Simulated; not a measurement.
# SnSe2 (model cell, started as fluorite): phonon inputs changed

Which inputs matter for the phonons of SnSe2 (model cell, started as fluorite), and which break the run?

Method: DFT PBEsol, scalar-relativistic, plane waves, PAW.

The structure was built from a prototype and need not be the compound's stable phase.

## Step 1: Set-up

It takes space group Fm-3m (No. 225, cubic). The conventional cell has a = 6.756 Å, b = 6.756 Å, c = 6.756 Å, α = 90.00°, β = 90.00°, γ = 90.00°. Nearest to Sn lie 8 Se at 2.93 Å. Nearest to Se lie 4 Sn at 2.93 Å. Farther neighbours and most contacts between anions are not listed.

## Step 2: Linear response at the zone centre

The cell comes from relaxations at this level that are not shown. The zone centre comes first: it holds the modes that light can see, as far as symmetry allows. No field response is asked, since the mesh shows no gap.

The input, input.yaml:

```yaml
crystal:
  lattice:
    - [0.0, 3.377823094, 3.377823094]
    - [3.377823094, 0.0, 3.377823094]
    - [3.377823094, 3.377823094, 0.0]
  atoms:
    - { symbol: Sn, position: [0.0, 0.0, 0.0] }
    - { symbol: Se, position: [0.25, 0.25, 0.25] }
    - { symbol: Se, position: [0.75, 0.75, 0.75] }
kpoints:
  mp_grid: { grid: [12, 12, 12] }
hamiltonian:
  xc: pbesol
scf:
  occupations: { method: methfessel_paxton, width: 0.2 }
output:
  eigenvalues: true
phonons:
  method: dfpt
```

Started as:

```
$ dft run input.yaml --threads 4 --pin off --max-ram 7168MiB --backend cpu --events-out ev --progress --plain --runs-dir out
```

Numbers of over 12 decimals in the logs are rounded to 6 here.

Output:

```text
zone centre: on kpoints.mp_grid the ground state, and the responses unless they are solved on pairs of k-points, stand on 163 of the mesh's 1728 k-points, reduced under 8 symmetry operations, with k and −k counted as one. Each operation leaves every solved displacement unchanged or reverses it
Engine: dft, aarch64-unknown-linux-gnu
Pseudopotentials: kind: paw
Pseudopotential: Sn, paw, valence charge 14, recommended cutoff 420 eV (normal), Sn.paw
Pseudopotential: Se, paw, valence charge 16, recommended cutoff 420 eV (normal), Se.paw
Functional definition: PBEsol
  exchange = pbesol_x
  correlation = pbesol_c
Crystal: 3 atoms, lattice volume = 77.080 Å³
Basis set: ecut = 420 eV, 1459 PW (Γ), exchange–correlation on 64×64×64 points (8 copies of the dense FFT grid, shifted against one another)
Bands: 28, of which v1, the nominal top of the filled ones, is band 23 counted from 1 (22 counted from 0)
Symmetry: 48 space group operations
k-points: 163 of 1728 (irreducible under 8 space group operations, time reversal used)
Non-local potential: Sn, projectors of the file, l = 0: 2, l = 1: 2, l = 2: 2, l = 3: 2
Non-local potential: Se, projectors of the file, l = 0: 2, l = 1: 2, l = 2: 3, l = 3: 1
PAW form: soft (Blöchl's): semilocal exchange-correlation on the pseudo side does not see the compensation charge
PAW frozen core: Sn, regenerated for the run's functional, and the local potential with it (the file was generated under x = pbe(κ = 0.804, μ = 0.219515), c = pbe(β = 0.066725))
PAW frozen core: Se, regenerated for the run's functional, and the local potential with it (the file was generated under x = pbe(κ = 0.804, μ = 0.219515), c = pbe(β = 0.066725))
PAW one-centre angular grid: Sn, 590 points (default); XC on 64 Gauss nodes
PAW one-centre angular grid: Se, 590 points (default); XC on 64 Gauss nodes
Initial density: superposition of atomic densities (neutral atoms: chi_scale 0, normalization atom), corrected by the library's trained network
Initial wavefunctions: pseudopotential atomic-orbital guess
Functional: x = pbesol(κ = 0.804, μ = 0.123457), c = pbesol(β = 0.046)
SCF iter   1: F=—  HF=-16797.963548 eV  |F-HF|=—  |Δ(HF+E_count)|=         —  Δρ=2.97e-3  dr2=7.02e-3  ethr=1.77e-3  ⟨swp⟩=5.6  Hψ=18538  notcnv=0
preconditioner: auto → LDOS  [metal: Δε(μ)=0.013 eV  Ē_g=15.341 eV  σ=0.200 eV  W_gap=0.06  n_scr=14 (ndim 8)  ℏωp=21.6 eV  f_vac=0.084  D(μ)=3.34/eV (n_scr^D=26)  β→1.0]
SCF iter   2: F=—  HF=-16797.961198 eV  |F-HF|=—  |Δ(HF+E_count)|=   2.35e-3  S|Δr|=    0.00e0  Δρ=1.01e-3  dr2=1.05e-3  ethr=1.53e-5  ⟨swp⟩=2.0  Hψ=10226  notcnv=0  defer=2
SCF iter   3: F=—  HF=-16797.960754 eV  |F-HF|=—  |Δ(HF+E_count)|=   4.43e-4  S|Δr|=    0.00e0  Δρ=5.65e-4  dr2=2.52e-4  ethr=2.28e-6  ⟨swp⟩=2.0  Hψ=8322  notcnv=0  defer=2
SCF iter   4: F=—  HF=-16797.960657 eV  |F-HF|=—  |Δ(HF+E_count)|=   9.76e-5  S|Δr|=    0.00e0  Δρ=2.43e-4  dr2=3.67e-5  ethr=5.47e-7  ⟨swp⟩=2.0  Hψ=8320  notcnv=0  defer=2
SCF iter   5: F=—  HF=-16797.960649 eV  |F-HF|=—  |Δ(HF+E_count)|=   7.82e-6  S|Δr|=    0.00e0  Δρ=5.45e-5  dr2=3.67e-6  ethr=7.97e-8  ⟨swp⟩=2.0  Hψ=6354  notcnv=0  defer=2
SCF iter   6: F=—  HF=-16797.960648 eV  |F-HF|=—  |Δ(HF+E_count)|=   7.16e-7  S|Δr|=    0.00e0  Δρ=9.31e-6  dr2=6.57e-8  ethr=7.99e-9  ⟨swp⟩=3.0  Hψ=8743  notcnv=0  defer=2
SCF iter   7: F=—  HF=-16797.960648 eV  |F-HF|=—  |Δ(HF+E_count)|=   1.00e-8  S|Δr|=    0.00e0  Δρ=2.24e-6  dr2=3.28e-9  ethr=1.43e-10  ⟨swp⟩=2.0  Hψ=6693  notcnv=0  defer=2
SCF iter   8: F=—  HF=-16797.960648 eV  |F-HF|=—  |Δ(HF+E_count)|=   2.16e-9  S|Δr|=    0.00e0  Δρ=3.04e-7  dr2=6.03e-11  ethr=7.13e-12  ⟨swp⟩=2.0  Hψ=8345  notcnv=0  defer=2
SCF iter   9: F=-16797.960648 eV  HF=-16797.960648 eV  |F-HF|=3.64e-12  |Δ(HF+E_count)|=  1.09e-11  S|Δr|=    0.00e0  Δρ=3.75e-8  dr2=9.66e-13  ethr=1.00e-12  ⟨swp⟩=6.0  Hψ=20087  notcnv=0
SCF 1 converged in 9 iterations: F = -16797.960648 eV  dr2 = 9.66e-13
  greatest PAW one-centre occupation: 1.000 electrons in one spin orbital (limit 2), on the Se atom at site 2 (counted from 0), in its partial waves of l = 2
DFPT response loops at Γ: preconditioner auto → Kerker (q_TF=auto, 2.503 Å⁻¹) (partly filled bands, converged f_vac=0.084); β = 1.00, the filter's whole step (`scf.mixing.beta` (0.50) is not read by the response loops under this deck's `scf.mixing.preconditioner`; to damp them name `kerker` or `kerker_dos`, under which they read `scf.mixing.beta`, and type it under 1.00, their step now; both keys bind the ground state too); Broyden in place of MSR1
SCF converged after 9 iterations
Stability not checked: this state was not tested for a lower state beside it, because cold or Methfessel-Paxton smearing, or corrected tetrahedra, fill the levels in a way that the test cannot read (fill_not_monotonic; see scf.lower_state_search)
Free energy (F): -16797.960648 eV
Harris-Foulkes:  -16797.960648 eV  (|F-HF|=3.64e-12)
Internal energy: -16797.958798 eV  (E = F + TS)
E sigma→0 (E₀):  -16797.960186 eV
Entropy (-TS):   -0.001850 eV (-0.617 meV/atom)
Fermi energy:    8.633486 eV
--- Per-component energies (eV) ---
  E_band       = -856.320276
  E_kinetic    = 422.398285
  E_local      = -5751.356538  (includes V_loc(G=0)·N_el)
  E_nonlocal   = -1214.778304
  E_hartree    = 2949.449501
  E_xc         = -585.154642
  E_vxc        = -291.991822  (∫ρ·V_xc dr)
  E_paw        = -7800.903961  (= ΣΔE_a)
  E_vpaw       = 80.510261  (= ΣTr[D̂ρ^β])
  E_aug_tail   = -0.001141  (compensation charges beyond the density's cutoff)
  E_ewald      = -4819.913738
  E_core_change = 2.301741  (= ΣΔE_core)
  E_smearing   = -0.001850  (= −TS)
  E_closure    = -0.000000  (closes the sum)
  Σ components = -16797.960648   (vs F -16797.960648, Δ=0.00e0)
--- Band table (eV; the first three rows and the last of 163) ---
  k-point 0: bands = [... 19 lower, 5.6823, 5.6823, 7.1161, 7.1161, 7.1161, 10.5741, 10.5741, 10.5741, ... 1 higher]
  k-point 1: bands = [... 19 lower, 5.6465, 5.6465, 7.0875, 7.0875, 7.6355, 10.6060, 10.6529, 10.6529, ... 1 higher]
  k-point 2: bands = [... 19 lower, 5.5602, 5.5602, 6.9930, 6.9930, 8.4868, 10.8589, 10.9082, 10.9082, ... 1 higher]
  k-point 162: bands = [... 19 lower, 5.7244, 5.7244, 8.3946, 9.0710, 9.1186, 11.9467, 13.2431, 13.2431, ... 1 higher]
--- Phonons (Γ-DFPT): 2 representative perturbations + reference, on 163 of 1728 k-points (Σ response iterations 6) ---
  k mesh reduced under 8 symmetry operations, with k and −k counted as one. Each operation leaves every solved displacement unchanged or reverses it
  ASR residual: 1.077e-4 → 0.000e0 eV/Å²; symmetrization residual: 1.408e-5 eV/Å²
  ASR residual per site (eV/Å²): 1.08e-4 1.24e-5 1.24e-5
  Γ frequencies (cm⁻¹): 0.00 0.00 0.00 90.41 90.41 90.41 91.04 91.04 91.04
  non-analytic LO–TO correction: not included (Born effective charges unavailable; polar crystals: no LO–TO splitting at Γ)
```

It took 28 s on 4 threads of Arm Neoverse V1, shared host; peak memory 1.4 GiB; 1.8 min of CPU time.

Numbers from this step:

```
volume per atom                                         : 25.69 Å³
gap on the k-mesh                                       : 0 eV
sum-rule residual before enforcement                    : 1.08e-4 eV/Å²
point group                                             : m-3m
highest optical mode at the zone centre (no LO-TO term) : 91.04 cm⁻¹
lowest optical zone-centre mode                         : 90.41 cm⁻¹
```

Patterns of degenerate modes are one choice out of their space. The modes at Γ (shares of kinetic energy by element, %):

```
mode  frequency (cm⁻¹)  symmetry  Sn %  Se %
   1               0.0  acoustic    43    57
   2               0.0  acoustic    43    57
   3               0.0  acoustic    43    57
   4              90.4       T1u    57    43
   5              90.4       T1u    57    43
   6              90.4       T1u    57    43
   7              91.0       T2g     0   100
   8              91.0       T2g     0   100
   9              91.0       T2g     0   100
```

Displacements in mode 6 (90.4 cm⁻¹), the largest set to 1:
```
Sn1  0.00  1.00  0.00
Se2  0.00 -0.75  0.00
Se3  0.00 -0.75  0.00
```

Displacements in mode 8 (91.0 cm⁻¹), the largest set to 1:
```
Sn1  0.00  0.00  0.00
Se2  0.25  1.00 -0.56
Se3 -0.25 -1.00  0.56
```

Before it was imposed, the acoustic sum rule was missed by 1.1e-4 eV/Å². Small misses are needed for a sound result but don't prove that mesh and cutoff are converged. The lowest optical mode is real, 90.4 cm⁻¹.

## Step 3: The dispersion

Stability and thermal properties need the whole zone. Linear response on a 4×4×4 q mesh gives force constants as far as a supercell of that size would.

Edit input.yaml of step 2 so:

```diff
@@ -19 +19,8 @@
   method: dfpt
+  qmesh: [4, 4, 4]
+  temperatures: { t_max: 1000, t_step: 50 }
+  qpath:
+    path:
+      - [[0.0, 0.0, 0.0], [0.5, 0.0, 0.5], [0.625, 0.25, 0.625]]
+      - [[0.375, 0.375, 0.75], [0.0, 0.0, 0.0], [0.5, 0.5, 0.5], [0.5, 0.25, 0.75], [0.5, 0.0, 0.5]]
+    npoints: 10
```

Output:

```text
Warning: phonons: the dynamical matrix that this run interpolates holds no multipole term above the dipole-dipole one, and a site of this crystal is no centre of inversion, so its interpolated transverse optical and acoustic branches and sound speeds can stay off near Gamma, and the density of states and the thermodynamics with them. What a run solves at a wave vector of phonons.qpoints, Gamma apart, where the deck admits one, is free of this, and under fd what a larger phonons.supercell samples
[...]
Crystal: 3 atoms, lattice volume = 77.080 Å³
Basis set: ecut = 420 eV, 1459 PW (Γ), exchange–correlation on 64×64×64 points (8 copies of the dense FFT grid, shifted against one another)
Bands: 28, of which v1, the nominal top of the filled ones, is band 23 counted from 1 (22 counted from 0)
Symmetry: 48 space group operations
k-points: 72 of 1728
[...]
SCF iter   1: F=—  HF=-16797.963572 eV  |F-HF|=—  |Δ(HF+E_count)|=         —  Δρ=2.97e-3  dr2=7.02e-3  ethr=1.77e-3  ⟨swp⟩=5.6  Hψ=8161  notcnv=0
[...]
SCF iter   9: F=-16797.960648 eV  HF=-16797.960648 eV  |F-HF|=0.00e0  |Δ(HF+E_count)|=  7.28e-12  S|Δr|=    0.00e0  Δρ=3.65e-8  dr2=9.25e-13  ethr=1.00e-12  ⟨swp⟩=6.1  Hψ=8905  notcnv=0
SCF 1 converged in 9 iterations: F = -16797.960648 eV  dr2 = 9.25e-13
[...]
iter 1 solved again at ethr=4.34e-8 eV; its pass at ethr=3.10e-3 eV (dr2=2.00e-5 eV) is discarded
SCF iter   1: F=—  HF=-16797.960647 eV  |F-HF|=—  |Δ(HF+E_count)|=         —  Δρ=2.58e-7  dr2=2.42e-11  ethr=4.34e-8  ⟨swp⟩=3.0  Hψ=13740  notcnv=0
eigensolver tolerance schedule: the retry pair's looser diagonalisation over-reported the residual by 823564.36 of it (diagonalisation noise at an unbounded share of the residual, at the tolerance the schedule requests for it); recorded, not acted on — ethr = c·dr2/N_el stays at c = 1.0e-1
[...]
SCF iter   2: F=—  HF=-16797.960648 eV  |F-HF|=—  |Δ(HF+E_count)|=   1.05e-6  S|Δr|=    0.00e0  Δρ=2.52e-7  dr2=1.85e-11  ethr=1.00e-12  ⟨swp⟩=3.0  Hψ=4415  notcnv=0
SCF iter   3: F=-16797.960648 eV  HF=-16797.960648 eV  |F-HF|=1.09e-11  |Δ(HF+E_count)|=  4.37e-11  S|Δr|=    0.00e0  Δρ=1.50e-7  dr2=6.02e-12  ethr=1.00e-12  ⟨swp⟩=2.3  Hψ=5859  notcnv=0
SCF 2 converged in 3 iterations: F = -16797.960648 eV  dr2 = 6.02e-12
phonons: the bands overlap, so this run is a metal and interpolates without the dipole-dipole term. If the crystal is really an insulator or semiconductor, its LO-TO splitting is missing
NSCF: frozen V_eff on 72 k-points
[...]
DFPT response loops at q = (0, 0, 0) (fractional): preconditioner auto → Kerker (q_TF=auto, 2.503 Å⁻¹) (partly filled bands, converged f_vac=0.084); β = 1.00, the filter's whole step (`scf.mixing.beta` (0.50) is not read by the response loops under this deck's `scf.mixing.preconditioner`; to damp them name `kerker` or `kerker_dos`, under which they read `scf.mixing.beta`, and type it under 1.00, their step now; both keys bind the ground state too); Broyden in place of MSR1
[...]
phonons.qmesh, q = [0.0000, 0.2500, -0.5000]: its response loops start from zero, take more passes and end by a threshold: the memory limit or budget leaves too little room for the subspace of the ground state's own states beside the solves, or none could be made (phonons.method)
[...]
SCF converged after 9 iterations
[...]
Free energy (F): -16797.960648 eV
[...]
Internal energy: -16797.958798 eV  (E = F + TS)
E sigma→0 (E₀):  -16797.960186 eV
Entropy (-TS):   -0.001850 eV (-0.617 meV/atom)
Fermi energy:    8.633486 eV
[...]
--- Band table (eV; the first three rows and the last of 72) ---
  k-point 0: bands = [... 19 lower, 5.6823, 5.6823, 7.1161, 7.1161, 7.1161, 10.5741, 10.5741, 10.5741, ... 1 higher]
  k-point 1: bands = [... 19 lower, 5.6465, 5.6465, 7.0875, 7.0875, 7.6355, 10.6060, 10.6529, 10.6529, ... 1 higher]
  k-point 2: bands = [... 19 lower, 5.5602, 5.5602, 6.9930, 6.9930, 8.4868, 10.8589, 10.9082, 10.9082, ... 1 higher]
  k-point 71: bands = [... 19 lower, 5.7244, 5.7244, 8.3946, 9.0710, 9.1186, 11.9467, 13.2431, 13.2431, ... 1 higher]
--- Phonons (Γ-DFPT): 2 representative perturbations + reference (Σ response iterations 6) ---
  ASR residual: 1.047e-4 → 0.000e0 eV/Å²; symmetrization residual: 1.450e-5 eV/Å²
  ASR residual per site (eV/Å²): 1.05e-4 1.23e-5 1.23e-5
  Γ frequencies (cm⁻¹): 0.00 0.00 0.00 90.41 90.41 90.41 91.04 91.04 91.04
--- Phonons (arbitrary-q DFPT): 8 irreducible q on the 4×4×4 mesh ---
  q = [0.0000, 0.0000, 0.0000] (star 1, of the zone-centre solve; hermiticity 1.42e-5, symmetrization 9.85e-12): -0.00 0.00 0.00 90.41 90.41 90.41 91.04 91.04 91.04
  q = [0.0000, 0.0000, 0.2500] (star 8, 2 solved perturbations on 936 of 1728 k-point pairs; hermiticity 4.90e-6, symmetrization 1.32e-8): -45.25 -45.25 -19.88 43.12 77.93 77.93 81.15 88.69 88.69
[...]
q = [0.0000, 0.2500, 0.2500] (star 6, 4 solved perturbations in 1608 linear systems a pass and spin channel, the states on 510 of 1728 k-point pairs; hermiticity 6.13e-6, symmetrization 2.83e-8): -47.09 -31.93 -31.93 44.23 58.62 58.62 82.10 104.03 104.03
[...]
sum rule: each row above includes the acoustic sum rule's correction from the zone centre's row sums; it moved no ω² by more than (0.49 cm⁻¹)²
  mesh force constants: q→R imaginary residual 1.04e-17; ASR residual 1.047e-4 → 0.000e0 eV/Å²; symmetrization residual 8.882e-16 eV/Å²
  interpolated dispersion: 62 rows × 9 modes
  density of states and harmonic sums: on the 16×16×16 q-mesh, interpolated from the force constants of a 4×4×4 supercell (no non-analytic term)
  largest difference from the sums on the solved wave vectors: F 3.88e-3 eV, S 5.97e-6 and C_V 1.24e-6 eV/K
  zero-point energy: 0.025075 eV/cell   skipped modes (ω ≤ 0): 483, of them read as no rigid motion or as one in doubt: 480 (3.354e0 modes/cell left out, lowest -160.28 cm⁻¹)   left out of the sums: 3.73e-1 of the cell's modes: C_V's classical limit lies that fraction below 3 k_B per atom; for a crystal, a wire or a layer, F and S can be off by more, and a phonons.interpolated_qmesh denser along its periods is the remedy for the sampling
```

Wall time 27 min (4 threads); peak memory 5.5 GiB.

This step gave:

| Item | Value |
| --- | --- |
| sum-rule residual before enforcement | 1.05e-4 eV/Å² |
| lowest frequency on the path | -160.3 cm⁻¹ |
| highest frequency on the path or at a solved wavevector | 105.4 cm⁻¹ |
| lowest mode on the q mesh (acoustic modes at Γ apart) | -160.3 cm⁻¹ |

Frequencies (cm⁻¹) solved at each irreducible wavevector; negative means imaginary. Frequencies by wavevector, by row:

```
q in reciprocal lattice units  star  mode 1  mode 2  mode 3  mode 4  mode 5  mode 6  mode 7  mode 8  mode 9
                        0 0 0     1       0       0       0    90.4    90.4    90.4      91      91      91
                     0 0 0.25     8   -45.2   -45.2   -19.9    43.1    77.9    77.9    81.2    88.7    88.7
                     0 0 -0.5     4   -84.4   -56.5   -56.5   -42.8      62      62    87.5    87.5      89
                  0 0.25 0.25     6   -47.1   -31.9   -31.9    44.2    58.6    58.6    82.1     104     104
                  0 0.25 -0.5    24  -107.1   -70.2   -55.1    19.6    34.4    51.4    87.5    99.3   103.8
                 0 0.25 -0.25    12   -61.1   -39.6     -30    17.6    50.6    55.9    85.7    95.6   103.3
                  0 -0.5 -0.5     3  -160.3   -44.7   -44.7   -37.4   -37.4    74.2    79.2    96.8    96.8
              0.25 -0.5 -0.25     6  -114.5   -68.4   -40.2   -20.4   -20.4    58.2    88.3    88.3    98.1
```

Symmetry leaves 8 wavevectors to solve. The lowest mode among them, the acoustic zeros apart, lies at q = (0, -0.5, -0.5) and is imaginary, 160.3i cm⁻¹, so the energy falls along it.

(Part 1 of 2 ends here.)

[Logs are printed without paths, hosts, clocks, repeated set-up lines and the standing remarks that a program may print on its own settings, such as how far it seeks lower states.]

[Hosts, paths, dates, database ids (printed as entryN), source tags and the programs' standing remarks are cut or masked in the printed files.]
